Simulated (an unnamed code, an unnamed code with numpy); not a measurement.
# Ca2SeO (invented, started as CuAu-ordered zincblende): doping and the phonons, part 2 of 2

Does heavy doping soften Ca2SeO (invented, started as CuAu-ordered zincblende)? The cell was relaxed beforehand at this level; its volume lies 27.3 % under that of the starting entry.

unnamed code; DFT PBEsol, scalar-relativistic, plane waves, PAW.

So far. Step 2 (Tight relaxation): Little changed from the start: no atom moved by 0.005 Å and no cell edge by 0.1 %.

## 6. Phonons, charge -0.16 e/cell

The input, input.yaml:

```yaml
crystal:
  lattice:
    - [4.5698836389, 0.0, 0.0]
    - [0.0, 4.5698836389, 0.0]
    - [0.0, 0.0, 3.942143265]
  atoms:
    - { symbol: O, position: [0.0, 0.0, 0.0] }
    - { symbol: Se, position: [0.5, 0.5, 0.5] }
    - { symbol: Ca, position: [0.0, 0.5, -0.0001363024] }
    - { symbol: Ca, position: [0.5, 0.0, 1.0001363024] }
total_charge: -0.16
kpoints:
  mp_grid: { grid: [8, 8, 8] }
hamiltonian:
  xc: pbesol
scf:
  occupations: { method: fermi_dirac, width: 0.05 }
  n_extra_bands: 10
output:
  eigenvalues: true
phonons:
  method: dfpt
```

Launch:

```bash
> dft run input.yaml --threads 4 --pin off --max-ram 8192MiB --backend cpu --events-out ev --progress --plain --runs-dir out
```

Numbers of over 12 decimals in the logs are rounded to 6 here.

Log:

```text
[...]
Crystal: 4 atoms, lattice volume = 82.327 Å³
Basis set: ecut = 420 eV, 1589 PW (Γ), exchange–correlation on 64×64×54 points (8 copies of the dense FFT grid, shifted against one another)
Bands: 32, of which v1, the nominal top of the filled ones, is band 21 counted from 1 (20 counted from 0)
Symmetry: 8 space group operations
k-points: 125 of 512 (irreducible under 4 space group operations, time reversal used)
[...]
k-point 1: bands = [... 17 lower, 5.4399, 6.5487, 6.5685, 6.5685, 9.2967, 10.0452, 10.6041, 10.7712, ... 7 higher]
  k-point 2: bands = [... 17 lower, 5.3277, 6.1929, 6.4098, 6.4098, 10.1700, 10.2859, 11.3156, 12.1818, ... 7 higher]
  k-point 124: bands = [... 17 lower, 4.6871, 5.1869, 5.3273, 5.3273, 10.4449, 10.4449, 11.8996, 12.5440, ... 7 higher]
[...]
ASR residual: 1.912e-4 → 0.000e0 eV/Å²; symmetrization residual: 4.188e-6 eV/Å²
  ASR residual per site (eV/Å²): 1.91e-4 2.14e-5 4.15e-5 4.15e-5
[...]
[key lines of the parts left out:]
SCF converged after 13 iterations
Free energy (F): -9577.631392 eV
Fermi energy:    9.630043 eV
```

Elapsed: 98 s, on 4 threads of Arm Neoverse N1, shared host; peak memory 1.1 GiB.

## 7. Ground state, charge -0.04 e/cell

Edit input.yaml of step 6 so:

```diff
@@ -10,3 +10,3 @@
     - { symbol: Ca, position: [0.5, 0.0, 1.0001363024] }
-total_charge: -0.16
+total_charge: -0.04
 kpoints:
@@ -19,4 +19,5 @@
 output:
+  forces: true
+  stress: true
   eigenvalues: true
-phonons:
-  method: dfpt
+  populations: true
```

Log:

```text
[...]
Crystal: 4 atoms, lattice volume = 82.327 Å³
Basis set: ecut = 420 eV, 1589 PW (Γ), exchange–correlation on 64×64×54 points (8 copies of the dense FFT grid, shifted against one another)
Bands: 32, of which v1, the nominal top of the filled ones, is band 21 counted from 1 (20 counted from 0)
Symmetry: 8 space group operations
[...]
k-points: 75 of 512 (time reversal used)
[...]
k-point 2: bands = [... 17 lower, 5.3532, 6.2610, 6.4605, 6.4605, 10.1763, 10.3252, 11.3537, 12.1855, ... 7 higher]
  k-point 74: bands = [... 17 lower, 4.7388, 5.2552, 5.3555, 5.3555, 10.4442, 10.4442, 11.9444, 12.5280, ... 7 higher]
--- Löwdin populations: 4 sites ---
  site symbol       q [e]
     0      O      7.3511
     1     Se     17.2397
     2     Ca      8.3754
     3     Ca      8.3754
  spilling = 0.016613 (of n_electrons = 42.040000)
[key lines of the parts left out:]
SCF converged after 8 iterations
Free energy (F): -9578.764307 eV
Fermi energy:    9.182654 eV
P = ⅓ Tr σ = -0.4909 GPa (-4.909 kbar)
```

It took 10 s on 4 threads; peak memory 0.53 GiB.

## 8. Phonons, charge -0.04 e/cell

Edit input.yaml of step 7 so:

```diff
@@ -19,5 +19,4 @@
 output:
-  forces: true
-  stress: true
   eigenvalues: true
-  populations: true
+phonons:
+  method: dfpt
```

Log:

```text
[...]
Crystal: 4 atoms, lattice volume = 82.327 Å³
Basis set: ecut = 420 eV, 1589 PW (Γ), exchange–correlation on 64×64×54 points (8 copies of the dense FFT grid, shifted against one another)
Bands: 32, of which v1, the nominal top of the filled ones, is band 21 counted from 1 (20 counted from 0)
Symmetry: 8 space group operations
k-points: 125 of 512 (irreducible under 4 space group operations, time reversal used)
[...]
k-point 1: bands = [... 17 lower, 5.4414, 6.6090, 6.6154, 6.6154, 9.3260, 10.0528, 10.6436, 10.8005, ... 7 higher]
  k-point 2: bands = [... 17 lower, 5.3532, 6.2611, 6.4605, 6.4605, 10.1762, 10.3251, 11.3537, 12.1855, ... 7 higher]
  k-point 124: bands = [... 17 lower, 4.7388, 5.2552, 5.3555, 5.3555, 10.4441, 10.4441, 11.9443, 12.5279, ... 7 higher]
[...]
ASR residual: 5.879e-5 → 0.000e0 eV/Å²; symmetrization residual: 4.643e-6 eV/Å²
  ASR residual per site (eV/Å²): 4.20e-5 1.45e-5 5.88e-5 5.88e-5
[...]
[key lines of the parts left out:]
SCF converged after 11 iterations
Free energy (F): -9578.764307 eV
Fermi energy:    9.182597 eV
```

The job ended after 96 s (4 threads; peak memory 1.1 GiB).

## 9. Ground state, charge 0 e/cell

Edit input.yaml of step 8 so:

```diff
@@ -10,3 +10,2 @@
     - { symbol: Ca, position: [0.5, 0.0, 1.0001363024] }
-total_charge: -0.04
 kpoints:
@@ -19,4 +18,5 @@
 output:
+  forces: true
+  stress: true
   eigenvalues: true
-phonons:
-  method: dfpt
+  populations: true
```

Log:

```text
[...]
Crystal: 4 atoms, lattice volume = 82.327 Å³
Basis set: ecut = 420 eV, 1589 PW (Γ), exchange–correlation on 64×64×54 points (8 copies of the dense FFT grid, shifted against one another)
Bands: 31, of which v1, the nominal top of the filled ones, is band 21 counted from 1 (20 counted from 0)
Symmetry: 8 space group operations
[...]
k-points: 75 of 512 (time reversal used)
[...]
k-point 2: bands = [... 17 lower, 5.3621, 6.2860, 6.4785, 6.4785, 10.1762, 10.3384, 11.3678, 12.1858, ... 6 higher]
  k-point 74: bands = [... 17 lower, 4.7567, 5.2802, 5.3659, 5.3659, 10.4410, 10.4410, 11.9605, 12.5211, ... 6 higher]
--- Löwdin populations: 4 sites ---
  site symbol       q [e]
     0      O      7.3494
     1     Se     17.2399
     2     Ca      8.3751
     3     Ca      8.3751
  spilling = 0.015726 (of n_electrons = 42.000000)
[key lines of the parts left out:]
SCF converged after 7 iterations
Free energy (F): -9579.122418 eV
Fermi energy:    7.845268 eV
P = ⅓ Tr σ = -0.0052 GPa (-0.052 kbar)
```

Run time: 9.5 s. Hardware: 4 threads; peak memory 0.52 GiB.

At this level the gap is 1.83 eV on the k-mesh of the self-consistent run, which can miss the band edges.

## 10. Phonons, charge 0 e/cell

Edit input.yaml of step 9 so:

```diff
@@ -18,5 +18,4 @@
 output:
-  forces: true
-  stress: true
   eigenvalues: true
-  populations: true
+phonons:
+  method: dfpt
```

Log:

```text
[...]
Crystal: 4 atoms, lattice volume = 82.327 Å³
Basis set: ecut = 420 eV, 1589 PW (Γ), exchange–correlation on 64×64×54 points (8 copies of the dense FFT grid, shifted against one another)
Bands: 31, of which v1, the nominal top of the filled ones, is band 21 counted from 1 (20 counted from 0)
Symmetry: 8 space group operations
k-points: 125 of 512 (irreducible under 4 space group operations, time reversal used)
[...]
k-point 1: bands = [... 17 lower, 5.4457, 6.6310, 6.6321, 6.6321, 9.3348, 10.0532, 10.6582, 10.8097, ... 6 higher]
  k-point 2: bands = [... 17 lower, 5.3621, 6.2860, 6.4784, 6.4784, 10.1762, 10.3383, 11.3677, 12.1858, ... 6 higher]
  k-point 124: bands = [... 17 lower, 4.7566, 5.2802, 5.3658, 5.3658, 10.4410, 10.4410, 11.9604, 12.5211, ... 6 higher]
[...]
ASR residual: 5.231e-5 → 0.000e0 eV/Å²; symmetrization residual: 4.888e-6 eV/Å²
  ASR residual per site (eV/Å²): 5.23e-5 1.13e-5 5.09e-5 5.09e-5
[...]
[key lines of the parts left out:]
SCF converged after 10 iterations
Free energy (F): -9579.122418 eV
Fermi energy:    7.845189 eV
```

Elapsed: 91 s, on 4 threads; peak memory 1.1 GiB; 5.7 min of CPU time.

## 11. Self-consistent run, charge 0.04 e/cell

Edit input.yaml of step 10 so:

```diff
@@ -10,2 +10,3 @@
     - { symbol: Ca, position: [0.5, 0.0, 1.0001363024] }
+total_charge: 0.04
 kpoints:
@@ -18,4 +19,5 @@
 output:
+  forces: true
+  stress: true
   eigenvalues: true
-phonons:
-  method: dfpt
+  populations: true
```

Log:

```text
[...]
Crystal: 4 atoms, lattice volume = 82.327 Å³
Basis set: ecut = 420 eV, 1589 PW (Γ), exchange–correlation on 64×64×54 points (8 copies of the dense FFT grid, shifted against one another)
Bands: 31, of which v1, the nominal top of the filled ones, is band 21 counted from 1 (20 counted from 0)
Symmetry: 8 space group operations
[...]
k-points: 75 of 512 (time reversal used)
[...]
k-point 2: bands = [... 17 lower, 5.3685, 6.2312, 6.4382, 6.4382, 10.1837, 10.3492, 11.3861, 12.1951, ... 6 higher]
  k-point 74: bands = [... 17 lower, 4.7183, 5.2387, 5.3803, 5.3803, 10.4500, 10.4500, 11.9426, 12.5326, ... 6 higher]
--- Löwdin populations: 4 sites ---
  site symbol       q [e]
     0      O      7.3324
     1     Se     17.2300
     2     Ca      8.3738
     3     Ca      8.3738
  spilling = 0.015494 (of n_electrons = 41.960000)
[key lines of the parts left out:]
SCF converged after 8 iterations
Free energy (F): -9579.395499 eV
Fermi energy:    6.733115 eV
P = ⅓ Tr σ = 0.4427 GPa (4.427 kbar)
```

Run time: 9.8 s. Hardware: 4 threads; peak memory 0.53 GiB; 38 s of CPU time.

## 12. Phonons, charge 0.04 e/cell

Edit input.yaml of step 11 so:

```diff
@@ -19,5 +19,4 @@
 output:
-  forces: true
-  stress: true
   eigenvalues: true
-  populations: true
+phonons:
+  method: dfpt
```

Log:

```text
[...]
Crystal: 4 atoms, lattice volume = 82.327 Å³
Basis set: ecut = 420 eV, 1589 PW (Γ), exchange–correlation on 64×64×54 points (8 copies of the dense FFT grid, shifted against one another)
Bands: 31, of which v1, the nominal top of the filled ones, is band 21 counted from 1 (20 counted from 0)
Symmetry: 8 space group operations
k-points: 125 of 512 (irreducible under 4 space group operations, time reversal used)
[...]
k-point 1: bands = [... 17 lower, 5.4456, 6.5759, 6.5984, 6.5984, 9.3500, 10.0611, 10.6769, 10.8200, ... 6 higher]
  k-point 2: bands = [... 17 lower, 5.3686, 6.2313, 6.4383, 6.4383, 10.1838, 10.3493, 11.3862, 12.1952, ... 6 higher]
  k-point 124: bands = [... 17 lower, 4.7185, 5.2388, 5.3805, 5.3805, 10.4502, 10.4502, 11.9427, 12.5326, ... 6 higher]
[...]
ASR residual: 1.004e-4 → 0.000e0 eV/Å²; symmetrization residual: 4.774e-6 eV/Å²
  ASR residual per site (eV/Å²): 1.00e-4 2.27e-5 7.30e-5 7.30e-5
[...]
[key lines of the parts left out:]
SCF converged after 12 iterations
Free energy (F): -9579.395499 eV
Fermi energy:    6.733229 eV
```

It took 95 s on 4 threads; peak memory 1.1 GiB; 6 min of CPU time.

## 13. Ground state, charge 0.16 e/cell

Edit input.yaml of step 12 so:

```diff
@@ -10,3 +10,3 @@
     - { symbol: Ca, position: [0.5, 0.0, 1.0001363024] }
-total_charge: 0.04
+total_charge: 0.16
 kpoints:
@@ -19,4 +19,5 @@
 output:
+  forces: true
+  stress: true
   eigenvalues: true
-phonons:
-  method: dfpt
+  populations: true
```

Log:

```text
[...]
Crystal: 4 atoms, lattice volume = 82.327 Å³
Basis set: ecut = 420 eV, 1589 PW (Γ), exchange–correlation on 64×64×54 points (8 copies of the dense FFT grid, shifted against one another)
Bands: 31, of which v1, the nominal top of the filled ones, is band 21 counted from 1 (20 counted from 0)
Symmetry: 8 space group operations
[...]
k-points: 75 of 512 (time reversal used)
[...]
k-point 2: bands = [... 17 lower, 5.3746, 6.0971, 6.3348, 6.3348, 10.2082, 10.3831, 11.4359, 12.2218, ... 6 higher]
  k-point 74: bands = [... 17 lower, 4.6189, 5.1387, 5.4099, 5.4099, 10.4779, 10.4779, 11.9037, 12.5641, ... 6 higher]
--- Löwdin populations: 4 sites ---
  site symbol       q [e]
     0      O      7.2853
     1     Se     17.1944
     2     Ca      8.3694
     3     Ca      8.3694
  spilling = 0.014853 (of n_electrons = 41.840000)
[key lines of the parts left out:]
SCF converged after 7 iterations
Free energy (F): -9580.188550 eV
Fermi energy:    6.512980 eV
P = ⅓ Tr σ = 1.7567 GPa (17.567 kbar)
```

It took 10 s on 4 threads; peak memory 0.53 GiB.

## 14. Phonons, charge 0.16 e/cell

Edit input.yaml of step 13 so:

```diff
@@ -19,5 +19,4 @@
 output:
-  forces: true
-  stress: true
   eigenvalues: true
-  populations: true
+phonons:
+  method: dfpt
```

Log:

```text
[...]
Crystal: 4 atoms, lattice volume = 82.327 Å³
Basis set: ecut = 420 eV, 1589 PW (Γ), exchange–correlation on 64×64×54 points (8 copies of the dense FFT grid, shifted against one another)
Bands: 31, of which v1, the nominal top of the filled ones, is band 21 counted from 1 (20 counted from 0)
Symmetry: 8 space group operations
k-points: 125 of 512 (irreducible under 4 space group operations, time reversal used)
[...]
k-point 1: bands = [... 17 lower, 5.4588, 6.4431, 6.5117, 6.5117, 9.3944, 10.0860, 10.7275, 10.8494, ... 6 higher]
  k-point 2: bands = [... 17 lower, 5.3746, 6.0971, 6.3348, 6.3348, 10.2082, 10.3831, 11.4360, 12.2218, ... 6 higher]
  k-point 124: bands = [... 17 lower, 4.6189, 5.1387, 5.4099, 5.4099, 10.4779, 10.4779, 11.9037, 12.5642, ... 6 higher]
[...]
ASR residual: 7.798e-5 → 0.000e0 eV/Å²; symmetrization residual: 4.538e-6 eV/Å²
  ASR residual per site (eV/Å²): 7.80e-5 2.04e-5 4.51e-5 4.51e-5
[...]
[key lines of the parts left out:]
SCF converged after 10 iterations
Free energy (F): -9580.188550 eV
Fermi energy:    6.512946 eV
```

Run time: 95 s. Hardware: 4 threads; peak memory 1.1 GiB; 6 min of CPU time.

## 15. Ground state, charge 0.4 e/cell

Edit input.yaml of step 14 so:

```diff
@@ -10,3 +10,3 @@
     - { symbol: Ca, position: [0.5, 0.0, 1.0001363024] }
-total_charge: 0.16
+total_charge: 0.4
 kpoints:
@@ -19,4 +19,5 @@
 output:
+  forces: true
+  stress: true
   eigenvalues: true
-phonons:
-  method: dfpt
+  populations: true
```

Log:

```text
[...]
Crystal: 4 atoms, lattice volume = 82.327 Å³
Basis set: ecut = 420 eV, 1589 PW (Γ), exchange–correlation on 64×64×54 points (8 copies of the dense FFT grid, shifted against one another)
Bands: 31, of which v1, the nominal top of the filled ones, is band 21 counted from 1 (20 counted from 0)
Symmetry: 8 space group operations
[...]
k-points: 75 of 512 (time reversal used)
[...]
k-point 2: bands = [... 17 lower, 5.3547, 5.8998, 6.1876, 6.1876, 10.2660, 10.4518, 11.5266, 12.2736, ... 6 higher]
  k-point 74: bands = [... 17 lower, 4.5211, 4.9961, 5.4298, 5.4298, 10.5327, 10.5327, 11.8627, 12.6212, ... 6 higher]
--- Löwdin populations: 4 sites ---
  site symbol       q [e]
     0      O      7.2050
     1     Se     17.1041
     2     Ca      8.3600
     3     Ca      8.3600
  spilling = 0.013724 (of n_electrons = 41.600000)
[key lines of the parts left out:]
SCF converged after 9 iterations
Free energy (F): -9581.720557 eV
Fermi energy:    6.273443 eV
P = ⅓ Tr σ = 4.3866 GPa (43.866 kbar)
```

Wall time 11 s (4 threads); peak memory 0.53 GiB; 42 s of CPU time.

## 16. Phonons, charge 0.4 e/cell

Edit input.yaml of step 15 so:

```diff
@@ -19,5 +19,4 @@
 output:
-  forces: true
-  stress: true
   eigenvalues: true
-  populations: true
+phonons:
+  method: dfpt
```

Log:

```text
[...]
Crystal: 4 atoms, lattice volume = 82.327 Å³
Basis set: ecut = 420 eV, 1589 PW (Γ), exchange–correlation on 64×64×54 points (8 copies of the dense FFT grid, shifted against one another)
Bands: 31, of which v1, the nominal top of the filled ones, is band 21 counted from 1 (20 counted from 0)
Symmetry: 8 space group operations
k-points: 125 of 512 (irreducible under 4 space group operations, time reversal used)
[...]
k-point 1: bands = [... 17 lower, 5.4487, 6.2537, 6.3866, 6.3866, 9.4767, 10.1442, 10.8197, 10.8988, ... 6 higher]
  k-point 2: bands = [... 17 lower, 5.3547, 5.8998, 6.1876, 6.1876, 10.2660, 10.4518, 11.5265, 12.2736, ... 6 higher]
  k-point 124: bands = [... 17 lower, 4.5211, 4.9961, 5.4298, 5.4298, 10.5327, 10.5327, 11.8627, 12.6212, ... 6 higher]
[...]
ASR residual: 6.999e-5 → 0.000e0 eV/Å²; symmetrization residual: 5.090e-6 eV/Å²
  ASR residual per site (eV/Å²): 4.93e-5 8.23e-6 7.00e-5 7.00e-5
[...]
[key lines of the parts left out:]
SCF converged after 11 iterations
Free energy (F): -9581.720557 eV
Fermi energy:    6.273471 eV
```

Elapsed: 100 s, on 4 threads; peak memory 1.1 GiB.

## 17. The series

This step: DFT PBEsol, scalar-relativistic, plane waves, PAW (unnamed code with numpy post-processing).

At the cell of the ground state; adiabatic phonons, no LO-TO term. Series, by row:

```tsv
cell charge x on a uniform background (positive: holes) (e/cell)	carriers (cm^-3)	pressure change (GPa)	gap between the band sets (eV)	Fermi level - valence top (eV)	largest force component (eV/Å)	highest Γ mode (cm⁻¹)	lowest optical Γ mode (cm⁻¹)	lowest mode off Γ (cm⁻¹)
-0.4	4.86e21	-4.278	1.919	3.275	6.00e-4	323.5	88.7	-
-0.16	1.94e21	-1.826	1.868	2.768	4.00e-4	311.1	72.8	-
-0.04	4.86e20	-0.486	1.84	2.278	3.00e-4	306	61.3	-
0	0	0	1.827	-	2.00e-4	304	54.8	-
0.04	4.86e20	0.448	1.887	-0.1438	2.00e-4	309.9	54.9	-
0.16	1.94e21	1.762	2.031	-0.27	2.00e-4	323.8	55.2	-
0.4	4.86e21	4.391	2.242	-0.3881	2.00e-4	343.8	56.1	-
```

Frequency against cell charge x on a uniform background (positive: holes):

```tsv
cell charge x on a uniform background (positive: holes) (e/cell)	highest Γ mode (cm⁻¹)	lowest optical Γ mode (cm⁻¹)
-0.400	324	88.7
-0.160	311	72.8
-0.040	306	61.3
0.000	304	54.8
0.040	310	54.9
0.160	324	55.2
0.400	344	56.1
```

## 18. Results

```
cell charge x on a uniform background (positive: holes) (e/cell), first and last : -0.4 and 0.4
pressure change (GPa), first and last                                            : -4.278 and 4.391
gap between the band sets (eV), first and last                                   : 1.919 and 2.242
Fermi level - valence top (eV), first and last                                   : 3.275 and -0.3881
largest force component (eV/Å), first and last                                   : 6.00e-4 and 2.00e-4
highest Γ mode (cm⁻¹), first and last                                            : 323.5 and 343.8
lowest optical Γ mode (cm⁻¹), first and last                                     : 88.7 and 56.1
```

With electrons at 4.9e21 cm⁻³ the highest zone-centre frequency rises by 6.4 %. With holes at 4.9e21 cm⁻³ the highest zone-centre frequency rises by 13.1 %. The highest zone-centre frequency goes from 304 to 344 cm⁻¹ at the last point. Frequencies are ranked by size, not followed by pattern, so where modes cross a single mode can soften far more than these figures show. In the members of the series only the zone centre was solved for the phonons. The ions stay at the places of the neutral crystal. The added charge is neutralised by a uniform background, so no dopant atoms are present, and the pressure of such a cell depends on that convention. Spin–orbit coupling is left out, which can shift and split bands of the heavier elements. The structure was built on a prototype and is not known to exist; its stability against other structures was not tested. The relaxation ended in space group P4/mmm.

[Launcher and loader lines and one remark on files are left out of these logs.]

[Logs are printed without paths, hosts, clocks, repeated set-up lines and the standing remarks that a program may print on its own settings, such as how far it seeks lower states.]

[Hosts, paths, dates, database ids (printed as entryN), source tags and the programs' standing remarks are cut or masked in the printed files.]
